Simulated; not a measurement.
# NaH/CaO: short-period superlattices

Wanted: band edges and complex bands along the stacking of NaH/CaO. The crystals are NaH rock salt(001) and CaO rock salt(001), on a common net of side 3.422 Å (+0.0 % and +0.2 % against typed lattice constants near PBE's). Layer spacings come from each crystal relaxed along the normal on that net, and the joins take the mean spacing. The stacks are then relaxed. The first steps treat the bulk crystals alone. LDA has lattice constants of its own, so the true strain differs.

Program: an electronic-structure code. Level of theory: LDA DFT, plane waves, PAW files, in the first sound run; inputs show where later runs differ. Results are calculated unless marked as measured.

## Step 1: Set-up

The structure is cubic, space group Fm-3m (No. 225). Conventional cell: a = 4.840 Å, b = 4.840 Å, c = 4.840 Å, α = 90.00°, β = 90.00°, γ = 90.00°. Nearest to H lie 6 Na at 2.42 Å. Na has 6 H at 2.42 Å nearest. Farther neighbours are not listed.

## Step 2: Relaxing along the normal, strain -0.0001, crystal NaH rock salt(001)

The crystal is held to the common net and relaxed along the normal.

Contents of input.yaml:

```yaml
crystal:
  lattice:
    - [3.422, 0.0, 0.0]
    - [0.0, 3.422, 0.0]
    - [0.0, 0.0, 4.8403928327]
  atoms:
    - { symbol: H, position: [0.0, 0.0, 0.0] }
    - { symbol: Na, position: [0.5, 0.5, 0.0] }
    - { symbol: H, position: [0.5, 0.5, 0.5] }
    - { symbol: Na, position: [0.0, 0.0, 0.5] }
kpoints:
  mp_grid: { grid: [8, 8, 6] }
scf:
  occupations: { method: fixed }
  max_iter: 120
hamiltonian:
  xc: lda
output: {}
relax:
  f_tol: 0.01
  max_steps: 40
  cell: { fix: [a, b, angles] }
```

On the command line:

```sh
dft run input.yaml --threads 4 --pin off --max-ram 10240MiB --backend cpu --events-out ev --progress --plain --runs-dir out
```

Numbers of over 12 decimals in the logs are rounded to 6 here.

The program printed:

```text
Engine: dft, aarch64-unknown-linux-gnu
Pseudopotentials: kind: paw
Pseudopotential: H, paw, valence charge 1, recommended cutoff 420 eV (normal), H.paw
Pseudopotential: Na, paw, valence charge 9, recommended cutoff 420 eV (normal), Na.paw
Functional definition: SPW92
  exchange = slater_x
  correlation = pw_c
Crystal: 4 atoms, lattice volume = 56.681 Å³
Basis set: ecut = 420 eV, 1093 PW (Γ)
Bands: 14, of which v1, the nominal top of the filled ones, is band 10 counted from 1 (9 counted from 0)
Symmetry: 32 space group operations
Space group: I4/mmm (ITA 139), of the structure as read, at distance tolerance 3.8e-5 Å
k-points: 60 of 384
Non-local potential: H, projectors of the file, l = 0: 2, l = 1: 1
Non-local potential: Na, projectors of the file, l = 0: 3, l = 1: 2, l = 2: 1
PAW form: soft (Blöchl's): semilocal exchange-correlation on the pseudo side does not see the compensation charge
PAW frozen core: Na, regenerated for the run's functional, and the local potential with it (the file was generated under x = pbe(κ = 0.804, μ = 0.219515), c = pbe(β = 0.066725))
PAW one-centre angular grid: H, 110 points (default); XC on 64 Gauss nodes
PAW one-centre angular grid: Na, 110 points (default); XC on 64 Gauss nodes
Initial density: superposition of atomic densities (neutral atoms: chi_scale 0, normalization atom), corrected by the library's trained network
Initial wavefunctions: pseudopotential atomic-orbital guess
Functional: x = slater, c = lda
SCF iter   1: F=—  HF=-2965.366296 eV  |F-HF|=—  |Δ(HF+E_count)|=         —  Δρ=1.17e-2  dr2=6.16e-2  ethr=1.77e-3  ⟨swp⟩=3.8  Hψ=3416  notcnv=0  defer=93
preconditioner: auto → none  [insulator: Δε(μ)=3.226 eV  Ē_g=7.875 eV  n_scr=14 (ndim 8)  ℏωp=9.9 eV  f_vac=0.000  ε∞_Penn≈2.6]
SCF iter   2: F=—  HF=-2965.338346 eV  |F-HF|=—  |Δ(HF+E_count)|=   2.80e-2  Δρ=3.01e-3  dr2=4.61e-3  ethr=3.08e-4  ⟨swp⟩=2.6  Hψ=1734  notcnv=0  defer=89
SCF iter   3: F=—  HF=-2965.336581 eV  |F-HF|=—  |Δ(HF+E_count)|=   1.77e-3  Δρ=1.62e-4  dr2=9.19e-6  ethr=2.31e-5  ⟨swp⟩=2.0  Hψ=1077  notcnv=0  defer=115
SCF iter   4: F=—  HF=-2965.336580 eV  |F-HF|=—  |Δ(HF+E_count)|=   9.85e-7  Δρ=5.35e-5  dr2=4.50e-7  ethr=4.60e-8  ⟨swp⟩=2.6  Hψ=1437  notcnv=0  defer=47
iter 5 did not close the SCF: its close was put off for the readings that it lacked (scf_convergence_deferred on its scf_iter line)
SCF iter   5: F=-2965.336580 eV  HF=-2965.336580 eV  |F-HF|=4.06e-8  |Δ(HF+E_count)|=   7.28e-7  Δρ=1.21e-5  dr2=5.38e-8  ethr=2.25e-9  ⟨swp⟩=3.0  Hψ=1437  notcnv=0  defer=48
SCF iter   6: F=-2965.336580 eV  HF=-2965.336580 eV  |F-HF|=8.19e-11  |Δ(HF+E_count)|=   2.54e-8  Δρ=1.04e-6  dr2=1.63e-10  ethr=2.69e-10  ⟨swp⟩=2.0  Hψ=2961  notcnv=0
SCF 1 converged in 6 iterations: F = -2965.336580 eV  dr2 = 1.63e-10
  greatest PAW one-centre occupation: 0.999 electrons in one spin orbital (limit 2), on the Na atom at site 3 (counted from 0), in its partial waves of l = 0
relax step   1: F+E_penalty+E_count = -2965.33658032 eV  Δ(F+E_penalty+E_count) = +0.000e0 eV  max|allowed force component| = 4.506e-29 eV/Å  Δτ_max = 0.0000 Å  P = -2.167 GPa  Ω = 56.681 Å³  fix = [a, b, alpha, beta, gamma]  reactions: a -2.165, b -2.165 GPa  (6 SCF iters, dr2 threshold 1.00e-7 eV, accepted)
Crystal: 4 atoms, lattice volume = 54.908 Å³
Basis set: ecut = 420 eV, 1067 PW (Γ)
Initial density: handed on by an earlier stage of this run
Initial wavefunctions: those handed on with the density
iter 1 solved again at ethr=1.23e-5 eV; its pass at ethr=3.10e-3 eV (dr2=2.45e-3 eV) is discarded
SCF iter   1: F=—  HF=-2965.354821 eV  |F-HF|=—  |Δ(HF+E_count)|=         —  Δρ=1.98e-3  dr2=2.45e-3  ethr=1.23e-5  ⟨swp⟩=2.0  Hψ=4857  notcnv=0  defer=96
preconditioner: auto → none  [insulator: Δε(μ)=3.479 eV  Ē_g=8.138 eV  n_scr=14 (ndim 8)  ℏωp=10.0 eV  f_vac=0.000  ε∞_Penn≈2.5]
SCF iter   2: F=—  HF=-2965.354027 eV  |F-HF|=—  |Δ(HF+E_count)|=   7.94e-4  Δρ=4.99e-4  dr2=1.71e-4  ethr=1.23e-5  ⟨swp⟩=2.0  Hψ=1070  notcnv=0  defer=113
SCF iter   3: F=—  HF=-2965.353991 eV  |F-HF|=—  |Δ(HF+E_count)|=   3.59e-5  Δρ=1.21e-4  dr2=6.94e-6  ethr=8.53e-7  ⟨swp⟩=2.0  Hψ=954  notcnv=0  defer=5
SCF iter   4: F=-2965.353992 eV  HF=-2965.353992 eV  |F-HF|=5.77e-8  |Δ(HF+E_count)|=   9.04e-7  Δρ=2.65e-5  dr2=2.54e-7  ethr=2.00e-9  ⟨swp⟩=4.0  Hψ=2881  notcnv=0
SCF 2 converged in 4 iterations: F = -2965.353992 eV  dr2 = 2.54e-7
relax step   2: F+E_penalty+E_count = -2965.35399179 eV  Δ(F+E_penalty+E_count) = -1.741e-2 eV  max|allowed force component| = 2.088e-29 eV/Å  Δτ_max = 0.0000 Å  P = -1.480 GPa  Ω = 54.908 Å³  energy of the carried Pulay correction = +6.228e-4 eV  fix = [a, b, alpha, beta, gamma]  reactions: a -1.826, b -1.826 GPa  (4 SCF iters, dr2 threshold 4.00e-7 eV, accepted)
Crystal: 4 atoms, lattice volume = 53.901 Å³
Basis set: ecut = 420 eV, 1051 PW (Γ)
iter 1 solved again at ethr=4.82e-6 eV; its pass at ethr=3.10e-3 eV (dr2=9.64e-4 eV) is discarded
SCF iter   1: F=—  HF=-2965.356545 eV  |F-HF|=—  |Δ(HF+E_count)|=         —  Δρ=1.25e-3  dr2=9.68e-4  ethr=4.82e-6  ⟨swp⟩=1.6  Hψ=4676  notcnv=0  defer=97
preconditioner: auto → none  [insulator: Δε(μ)=3.490 eV  Ē_g=8.210 eV  n_scr=14 (ndim 8)  ℏωp=10.1 eV  f_vac=0.000  ε∞_Penn≈2.5]
SCF iter   2: F=—  HF=-2965.356228 eV  |F-HF|=—  |Δ(HF+E_count)|=   3.17e-4  Δρ=3.17e-4  dr2=6.68e-5  ethr=4.82e-6  ⟨swp⟩=2.0  Hψ=1064  notcnv=0  defer=103
SCF iter   3: F=—  HF=-2965.356214 eV  |F-HF|=—  |Δ(HF+E_count)|=   1.41e-5  Δρ=7.63e-5  dr2=2.55e-6  ethr=3.34e-7  ⟨swp⟩=2.0  Hψ=953  notcnv=0  defer=1
SCF iter   4: F=-2965.356214 eV  HF=-2965.356214 eV  |F-HF|=2.43e-8  |Δ(HF+E_count)|=   3.12e-7  Δρ=1.91e-5  dr2=1.25e-7  ethr=2.00e-9  ⟨swp⟩=4.0  Hψ=2880  notcnv=0
SCF 3 converged in 4 iterations: F = -2965.356214 eV  dr2 = 1.25e-7
relax step   3: F+E_penalty+E_count = -2965.35621393 eV  Δ(F+E_penalty+E_count) = -2.222e-3 eV  max|allowed force component| = 1.606e-29 eV/Å  Δτ_max = 0.0000 Å  P = -0.999 GPa  Ω = 53.901 Å³  energy of the carried Pulay correction = +9.850e-4 eV  fix = [a, b, alpha, beta, gamma]  reactions: a -1.610, b -1.610 GPa  (4 SCF iters, dr2 threshold 4.00e-7 eV, accepted)
[...]
relax step   4: F+E_penalty+E_count = -2965.35628632 eV  Δ(F+E_penalty+E_count) = -7.239e-5 eV  max|allowed force component| = 6.853e-30 eV/Å  Δτ_max = 0.0000 Å  P = -1.099 GPa  Ω = 54.100 Å³  energy of the carried Pulay correction = +9.131e-4 eV  fix = [a, b, alpha, beta, gamma]  reactions: a -1.654, b -1.654 GPa  (3 SCF iters, dr2 threshold 1.26e-7 eV, accepted)
Initial wavefunctions: pseudopotential atomic-orbital guess (no wavefunctions were taken with the density)
iter 1 solved again at ethr=2.35e-7 eV; its pass at ethr=3.10e-3 eV (dr2=4.70e-5 eV) is discarded
SCF iter   1: F=—  HF=-2965.355522 eV  |F-HF|=—  |Δ(HF+E_count)|=         —  Δρ=9.04e-5  dr2=5.05e-7  ethr=2.35e-7  ⟨swp⟩=2.8  Hψ=5496  notcnv=0  defer=92
preconditioner: auto → none  [insulator: Δε(μ)=3.466 eV  Ē_g=8.181 eV  n_scr=14 (ndim 8)  ℏωp=10.1 eV  f_vac=0.000  ε∞_Penn≈2.5]
SCF iter   2: F=—  HF=-2965.355521 eV  |F-HF|=—  |Δ(HF+E_count)|=   1.01e-6  Δρ=4.44e-5  dr2=1.04e-7  ethr=2.52e-9  ⟨swp⟩=1.9  Hψ=1013  notcnv=0  defer=73
SCF iter   3: F=—  HF=-2965.355521 eV  |F-HF|=—  |Δ(HF+E_count)|=   3.35e-7  Δρ=5.17e-6  dr2=2.00e-9  ethr=5.19e-10  ⟨swp⟩=1.8  Hψ=919  notcnv=0  defer=73
SCF iter   4: F=-2965.355521 eV  HF=-2965.355521 eV  |F-HF|=5.00e-12  |Δ(HF+E_count)|=   3.27e-9  Δρ=2.00e-7  dr2=7.72e-12  ethr=1.00e-12  ⟨swp⟩=3.0  Hψ=3448  notcnv=0
SCF 5 converged in 4 iterations: F = -2965.355521 eV  dr2 = 7.72e-12
relax step   5: F+E_penalty+E_count = -2965.35552105 eV  Δ(F+E_penalty+E_count) = +7.653e-4 eV  max|allowed force component| = 1.367e-29 eV/Å  Δτ_max = 0.0000 Å  P = -1.109 GPa  Ω = 54.100 Å³  fix = [a, b, alpha, beta, gamma]  reactions: a -1.659, b -1.659 GPa  stress off target by 7.51e-3 GPa on what of the cell is left free  SCF on the basis re-selected at this cell (its energy is not comparable with the rows above)  (4 SCF iters)
basis re-selected at this cell: Δ(F+E_penalty+E_count) = +7.653e-4 eV, ΔP = -0.009 GPa vs the last step (what re-selecting the basis moved, of the pressure what is left beyond the Pulay correction that the steps carried, after the strain that the cell walked since its last selection, with what the two solves' SCF thresholds leave and, on support functions, any second-order correction that the steps lacked; it is no measure of the basis error at this ecutwfc). The dense FFT grid was sized anew with the basis: this SCF ran on 24×24×32 points, the steps before it on 24×24×36, so part of this shift can come from that change (see relax.cell in the input reference). [rest of the remark cut]
SCF converged after 4 iterations
Free energy (F): -2965.355521 eV
Harris-Foulkes:  -2965.355521 eV  (|F-HF|=5.00e-12)
Internal energy: -2965.355521 eV  (E = F + TS)
E sigma→0 (E₀):  -2965.355521 eV
Fermi energy:    0.948971 eV
--- Per-component energies (eV) ---
  E_band       = -450.976701
  E_kinetic    = 267.181326
  E_local      = -2629.207745  (includes V_loc(G=0)·N_el)
  E_nonlocal   = 235.991058
  E_hartree    = 939.275582
  E_xc         = -93.751886
  E_vxc        = -122.066850  (∫ρ·V_xc dr)
  E_paw        = -489.993856  (= ΣΔE_a)
  E_vpaw       = -81.423913  (= ΣTr[D̂ρ^β])
  E_aug_tail   = -0.001876  (compensation charges beyond the density's cutoff)
  E_ewald      = -1195.129904
  E_core_change = 0.281780  (= ΣΔE_core)
  E_smearing   = -0.000000  (= −TS)
  E_closure    = 0.000000  (closes the sum)
  Σ components = -2965.355521   (vs F -2965.355521, Δ=0.00e0)
--- Forces (eV/Å), atoms counted from 1 ---
  atom   1  H     -0.00000000    -0.00000000     0.00000000
  atom   2  Na     0.00000000     0.00000000     0.00000000
  atom   3  H      0.00000000    -0.00000000     0.00000000
  atom   4  Na     0.00000000     0.00000000     0.00000000
  max |Σ_I F_I| component: 2.49e-29 eV/Å
--- Stress (GPa, compression-positive) ---
       -1.659295       0.000000       0.000000
        0.000000      -1.659295       0.000000
        0.000000       0.000000      -0.007509
  P = ⅓ Tr σ = -1.1087 GPa (-11.087 kbar)
--- Relaxed structure (4 steps of the walk, 4 accepted, 1 SCFs on fresh bases) ---
  F+E_penalty+E_count = -2965.35552105 eV   max|allowed force component| = 1.367e-29 eV/Å   (the final SCF, on the basis selected at the relaxed cell)
  cell:  # Å, volume = 54.0997 Å³
    - [3.422, 0, 0]
    - [0, 3.422, 0]
    - [0, 0, 4.619920]
  atoms:
    - { symbol: H, position: [0, 0, 0] }
    - { symbol: Na, position: [0.500000, 0.500000, 0] }
    - { symbol: H, position: [0.500000, 0.500000, 0.500000] }
    - { symbol: Na, position: [0, 0, 0.500000] }
```

It took 2.3 s on 4 threads of Arm Neoverse V1, shared host; peak memory 0.33 GiB.

The steps of the relaxation:

```csv
step,energy less that of the first step (eV),largest force component (eV/Å),pressure (GPa),volume (Å³)
1,0.0000,0.0000,-2.17,56.68
2,-0.0174,0.0000,-1.48,54.91
3,-0.0196,0.0000,-1.00,53.90
4,-0.0197,0.0000,-1.10,54.10
5*,-0.0189,0.0000,-1.11,54.10
```

Relaxation steps marked * repeat the geometry before them on a plane-wave basis chosen anew for their cell, so energy and pressure can jump there.

The run keeps the 32 symmetry operations that it works with, so distortions that break them were not tested.

```csv
cell as run,before,after,change
a (Å),3.422,3.422,+0.0 %
b (Å),3.422,3.422,+0.0 %
c (Å),4.840,4.620,-4.6 %
volume (Å³/atom),14.17,13.52,-4.6 %
```

The relaxed structure:

```cif
data_structure
_symmetry_space_group_name_H-M 'P 1'
_symmetry_Int_Tables_number 1
_cell_length_a 3.4220
_cell_length_b 3.4220
_cell_length_c 4.6199
_cell_angle_alpha 90.000
_cell_angle_beta 90.000
_cell_angle_gamma 90.000
_cell_volume 54.10
loop_
_atom_site_label
_atom_site_type_symbol
_atom_site_fract_x
_atom_site_fract_y
_atom_site_fract_z
_atom_site_occupancy
H1 H 0.00000 0.00000 0.00000 1
Na2 Na 0.50000 0.50000 0.00000 1
H3 H 0.50000 0.50000 0.50000 1
Na4 Na 0.00000 0.00000 0.50000 1
```

This step gave:

| Item | Value |
| --- | --- |
| free energy | -2965.3555 eV |
| Fermi energy | 0.9490 eV |
| pressure | -1.109 GPa |

The cell shrank by 4.6 % in volume.

## Step 3: Band edges, strain -0.0001, crystal NaH rock salt(001)

The band edges of this cell are searched, off the mesh as well.

Edit input.yaml of step 2 so:

```diff
@@ -4,3 +4,3 @@
     - [0.0, 3.422, 0.0]
-    - [0.0, 0.0, 4.8403928327]
+    - [0.0, 0.0, 4.6199203401]
   atoms:
@@ -12,2 +12,3 @@
   mp_grid: { grid: [8, 8, 6] }
+  band_path: { path: [VBM, CBM], npoints: 24 }
 scf:
@@ -17,6 +18,7 @@
   xc: lda
-output: {}
-relax:
-  f_tol: 0.01
-  max_steps: 40
-  cell: { fix: [a, b, angles] }
+output:
+  eigenvalues: true
+checkpoint:
+  write: NaH.run
+  compress: false
+  write_wavefunctions: false
```

The program printed:

```text
[...]
Crystal: 4 atoms, lattice volume = 54.100 Å³
Basis set: ecut = 420 eV, 1051 PW (Γ)
Bands: 14, of which v1, the nominal top of the filled ones, is band 10 counted from 1 (9 counted from 0)
Symmetry: 32 space group operations
[...]
k-points: 60 of 384
[...]
SCF iter   1: F=—  HF=-2965.385034 eV  |F-HF|=—  |Δ(HF+E_count)|=         —  Δρ=1.21e-2  dr2=6.16e-2  ethr=1.77e-3  ⟨swp⟩=3.8  Hψ=3416  notcnv=0  defer=92
[...]
SCF iter   6: F=-2965.355521 eV  HF=-2965.355521 eV  |F-HF|=6.14e-11  |Δ(HF+E_count)|=   1.68e-8  Δρ=9.77e-7  dr2=1.37e-10  ethr=1.89e-10  ⟨swp⟩=3.0  Hψ=3477  notcnv=0
SCF 1 converged in 6 iterations: F = -2965.355521 eV  dr2 = 1.37e-10
[...]
NSCF: frozen V_eff on 40 k-points
[...]
SCF converged after 6 iterations
Free energy (F): -2965.355521 eV
[...]
Internal energy: -2965.355521 eV  (E = F + TS)
E sigma→0 (E₀):  -2965.355521 eV
Fermi energy:    0.948975 eV
[...]
--- Band table (eV; the first three rows and the last of 60) ---
  k-point 0: bands = [... 6 lower, -21.2018, -21.1895, -2.9670, 0.8928, 5.7019, 10.4529, 11.1329, 11.1329]
  k-point 1: bands = [... 6 lower, -21.2047, -21.1974, -2.7879, 0.4559, 6.1796, 10.6464, 11.1714, 11.2846]
  k-point 2: bands = [... 6 lower, -21.2126, -21.2126, -2.2682, -0.4816, 7.2791, 10.0092, 11.2263, 11.7431]
  k-point 59: bands = [... 6 lower, -21.2334, -21.2334, 0.8951, 0.8951, 6.6400, 6.6400, 6.6400, 6.6400]
```

Wall time 1.6 s (4 threads); peak memory 0.3 GiB.

Reading the cycles: dr2 is the Hartree energy of the density residual (eV), the measure of convergence; HF is the Harris–Foulkes estimate of the energy, which meets the free energy F at convergence.

Numbers from this step:

```
gap on the k-mesh   : 3.466 eV
gap on path         : 3.443 eV, by band count; negative where bands overlap
edge places on path : 0, 0.9518 1/A along the path
```

The electronic bands at the labelled points (eV, zero at the Fermi level (highest filled level under fixed occupations); # counts the bands kept):

```csv
point,#1,#2,#3,#4,#5
VBM,-3.08,0.02,5.56,6.27,8.37
halfway,-2.16,-0.53,4.32,5.91,7.77
CBM,-0.95,-0.95,3.47,3.47,10.83
```

The electronic bands as a text plot (rows in eV, shown from -3.1 to 7.0 only; labels by their first letter):

```
    6.8 |               *******
    6.4 |***************       *****
    6.0 |                           **
    5.5 |*************                ***
    5.1 |             *******            ****
    4.7 |                    *****           **
    4.3 |                         *******      *****
    3.9 |                                ******************
    3.4 |                                           *************
    3.0 |
    2.6 |
    2.2 |
    1.8 |
    1.3 |
    0.9 |
    0.5 |
    0.1 |*************
   -0.3 |             ****************
   -0.8 |                             ***************************
   -1.2 |                                         ************
   -1.6 |                                  *******
   -2.0 |                           *******
   -2.4 |                  *********
   -2.9 |******************
         V                                                      C
```

The searched edges give 3.44 eV, under the 3.47 eV of the mesh, which misses an edge.

(Part 1 of 4 ends here.)

[Logs are printed without paths, hosts, clocks, repeated set-up lines and the standing remarks that a program may print on its own settings, such as how far it seeks lower states.]

[Hosts, paths, dates, database ids (printed as entryN), source tags and the programs' standing remarks are cut or masked in the printed files.]
